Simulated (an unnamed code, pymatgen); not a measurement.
# Powder patterns of NiPtCl6 with pymatgen

Aim: the powder lines of NiPtCl6, from the structure by a short script. The structure is made up (other elements in a known structure type) and was relaxed with DFT (PBE) in that symmetry; it need not be stable.

Library: pymatgen 2026.9.24; kinematic powder neutron diffraction, constant wavelength, bound coherent scattering lengths of natural elements, Lorentz factor 1/(sin² θ cos θ), nuclear scattering alone.

## Run 1: neutrons of λ = 2.41 Å

Contents of run.py:

```python
from pymatgen.analysis.diffraction.neutron import NDCalculator
from pymatgen.core import Lattice, Structure

s = Structure.from_spacegroup(
    "R-3", Lattice.hexagonal(6.03671, 16.20939),
    ["Pt", "Ni", "Cl"],
    [[0, 0, 0],
     [1/3, 2/3, 0.16667],
     [0.9949, 0.64913, 0.24961]], tol=1e-3)
print(s.composition.formula, "|", len(s), "sites | density %.3f g/cm^3" % s.density)
calc = NDCalculator(wavelength=2.41, debye_waller_factors={"Pt": 0.33, "Ni": 0.51, "Cl": 0.51})
pat = calc.get_pattern(s, two_theta_range=(5, 80))
rows = sorted(zip(pat.y, pat.x, pat.d_hkls, pat.hkls), key=lambda r: -r[0])[:25]
print("the strongest lines\n     I   2theta       d  hkl")
for i, tt, d, hkls in rows:
    print("%6.1f %8.3f %7.4f  " % (i, tt, d) + " ".join("(" + " ".join(map(str, h["hkl"])) + ")x%d" % h["multiplicity"] for h in hkls))
```

```console
$ python run.py
```

```text
Ni3 Pt3 Cl18 | 24 sites | density 4.543 g/cm^3
the strongest lines
     I   2theta       d  hkl
 100.0   54.425  2.6351  (2 -1 -1 3)x12
  61.1   73.540  2.0130  (2 -1 -1 6)x12
  28.6   31.839  4.3932  (1 0 -1 2)x12
  10.5   66.538  2.1966  (2 0 -2 4)x12
  10.1   52.980  2.7016  (0 0 0 6)x2
   8.9   77.759  1.9197  (3 -1 -2 2)x24
   8.4   44.201  3.2028  (1 0 -1 4)x12
   3.4   79.259  1.8892  (1 0 -1 8)x12
   3.4   57.942  2.4878  (2 0 -2 2)x12
   1.9   47.059  3.0184  (2 -1 -1 0)x6
   1.6   75.808  1.9615  (3 -1 -2 1)x24
   0.1   55.672  2.5806  (2 0 -2 1)x12
   0.1   51.871  2.7552  (1 0 -1 5)x12
   0.0   25.773  5.4031  (0 0 0 3)x2
   0.0   69.380  2.1172  (1 0 -1 7)x12
   0.0   72.622  2.0349  (2 0 -2 5)x12
   0.0   28.031  4.9756  (1 0 -1 1)x12
```

Run time: 1.5 s on 4 threads of Arm Neoverse V1 (shared host), peak memory 0.16 GiB.

17 lines are printed; the strongest is 113 at 54.42° (d = 2.635 Å).

**Reading.** The cell of run 1 is trigonal, R-3. All indices obey -h+k+l=3n, so the lattice is rhombohedrally centred (R). The space group sets no further condition on zones or rows. Absences alone leave R3, R-3, R32, R3m and R-3m; intensities must choose among them. pymatgen writes hexagonal indices with four numbers and prints one member of each family of equal d, which need not be the member that the centring allows; its multiplicities count absent members too.

[Logs are printed without paths, hosts, clocks, repeated set-up lines and the standing remarks that a program may print on its own settings, such as how far it seeks lower states.]

[A formula made up here can match a known compound.]
